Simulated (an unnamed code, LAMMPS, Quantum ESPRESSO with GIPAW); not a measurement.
# From local structure to NMR parameters in Al8Ba3O15

The model is an aluminate glass of 26 atoms, Al8Ba3O15, relaxed by DFT.

```xyz
26
Lattice="6.8662 -0.2036 0.0522 -0.2036 7.7555 -0.0476 0.0522 -0.0476 7.2481" Properties=species:S:1:pos:R:3 pbc="T T T"
Al    4.1759    7.0514    5.1319
Al    2.2527    3.5606    0.5466
Al    0.0099    4.4288    2.1253
Al    1.9947    6.7555    3.3995
Al    6.8306    1.1795    3.7161
Al    2.2913    1.6916    5.4975
Al    4.2356    5.8235    0.9214
Al    2.6040    4.1810    3.8028
Ba    5.6774    3.7950    5.5824
Ba    3.9939    1.4328    2.1278
Ba    0.6649    7.2170    7.5713
O     3.3281    2.8583    4.7139
O     2.9125    6.6654    1.8047
O     3.5446    5.6072    4.2645
O     2.6843   -0.0041    5.0186
O     5.3473    0.3318    4.1622
O     6.2883    2.6442    2.7805
O     4.8429    6.8134    6.7597
O     1.1010    0.3037    2.8463
O     1.0278    5.1733    3.5841
O     2.4213    1.8137    7.2422
O     2.4360    3.3893    2.2774
O     3.7159    4.3791    0.0520
O     0.6135    2.0462    5.1583
O     5.6880    5.4919    1.8533
O     0.7060    4.4091    0.4343
```

Atoms are numbered through the whole cell, in this order.

| atom | surroundings | further | mean bond (Å) | bridge angle (°) |
| --- | --- | --- | --- | --- |
| O12 | bridging Al-O-Al | near 2 Ba | 1.754 | 119 |
| O13 | bridging Al-O-Al | near 2 Ba | 1.821 | 144 |
| O14 | O on 3 (AlAlAl) | near 1 Ba | 1.894 | - |
| O15 | O on 3 (AlAlAl) | near 1 Ba | 1.856 | - |
| O16 | bridging Al-O-Al | near 1 Ba | 1.755 | 154 |
| O17 | bridging Al-O-Al | near 2 Ba | 1.806 | 142 |
| O18 | bridging Al-O-Al | near 2 Ba | 1.806 | 132 |
| O19 | bridging Al-O-Al | near 2 Ba | 1.787 | 133 |
| O20 | O on 3 (AlAlAl) | near 1 Ba | 1.889 | - |
| O21 | bridging Al-O-Al | near 2 Ba | 1.772 | 112 |
| O22 | bridging Al-O-Al | near 1 Ba | 1.738 | 147 |
| O23 | bridging Al-O-Al | near 1 Ba | 1.756 | 119 |
| O24 | bridging Al-O-Al | near 1 Ba | 1.754 | 116 |
| O25 | bridging Al-O-Al | near 1 Ba | 1.762 | 142 |
| O26 | bridging Al-O-Al | near 2 Ba | 1.798 | 106 |

Q: Estimate the NMR parameters of these atoms (PBE; GIPAW shieldings, PAW field gradients).

σ_iso holds no macroscopic shape term. C_Q is for 17O.

| atom | σ_iso (ppm) | span (ppm) | C_Q (MHz) | η_Q |
| --- | --- | --- | --- | --- |
| O12 | 140.2 | 84.0 | 2.30 | 0.52 |
| O13 | 93.4 | 85.7 | -3.19 | 0.32 |
| O14 | 163.8 | 43.4 | 3.37 | 0.81 |
| O15 | 173.7 | 52.2 | 1.84 | 0.90 |
| O16 | 158.0 | 76.7 | -3.16 | 0.17 |
| O17 | 141.7 | 107.7 | -3.19 | 0.32 |
| O18 | 166.0 | 71.0 | -2.46 | 0.43 |
| O19 | 116.6 | 117.1 | -2.64 | 0.28 |
| O20 | 172.9 | 27.9 | 2.23 | 0.56 |
| O21 | 137.3 | 82.7 | 1.75 | 0.89 |
| O22 | 105.6 | 122.3 | -2.03 | 0.41 |
| O23 | 129.5 | 101.0 | 1.88 | 0.69 |
| O24 | 139.4 | 84.6 | 1.00 | 0.82 |
| O25 | 152.8 | 45.7 | -3.14 | 0.71 |
| O26 | 133.6 | 75.9 | -1.66 | 0.41 |

The shares of structural units belong to this one small cell, cooled at 20 K/ps, and are not those of a real glass. In tests on four oxide crystals this set-up gave field gradients 4 to 9 % above those of a second PAW code at oxygen, and 6 % below at Al in corundum. Spin-orbit coupling is missing, which matters for the heavy atoms and their light neighbours. Semilocal functionals place the empty d states of Ba too low, which deshields neighbouring O and F too much. The k mesh (2×2×2, shifted) is coarse and was not converged for this cell. The reference line of 17O has a scatter of 5.0 ppm.

Source: calculation with the unnamed code and Quantum ESPRESSO with GIPAW.

Wall times in the study that this comes from, which may hold more runs than are used here (PBE, Ba3Al8O15, 26 atoms, k-mesh 2×2×2), on shared hosts:

| program | run | cutoff | hardware | wall time |
| --- | --- | --- | --- | --- |
| unnamed code | SCF and fields at the nuclei | 420 eV | 4 threads of Arm Neoverse V2 | 7.8 s |

Each time is that of one step. Some steps read the files of earlier runs, which need not all be listed here.

[Logs are printed without paths, hosts, clocks, repeated set-up lines and the standing remarks that a program may print on its own settings, such as how far it seeks lower states.]

[Hosts, paths, dates, database ids (printed as entryN), source tags and the programs' standing remarks are cut or masked in the printed files.]

[Where a shifted k mesh is named, it is that of the shielding runs; field gradients and relaxations by the unnamed code can have run on the unshifted mesh.]

[This study's Quantum ESPRESSO runs used a patched development version (8.0dev).]
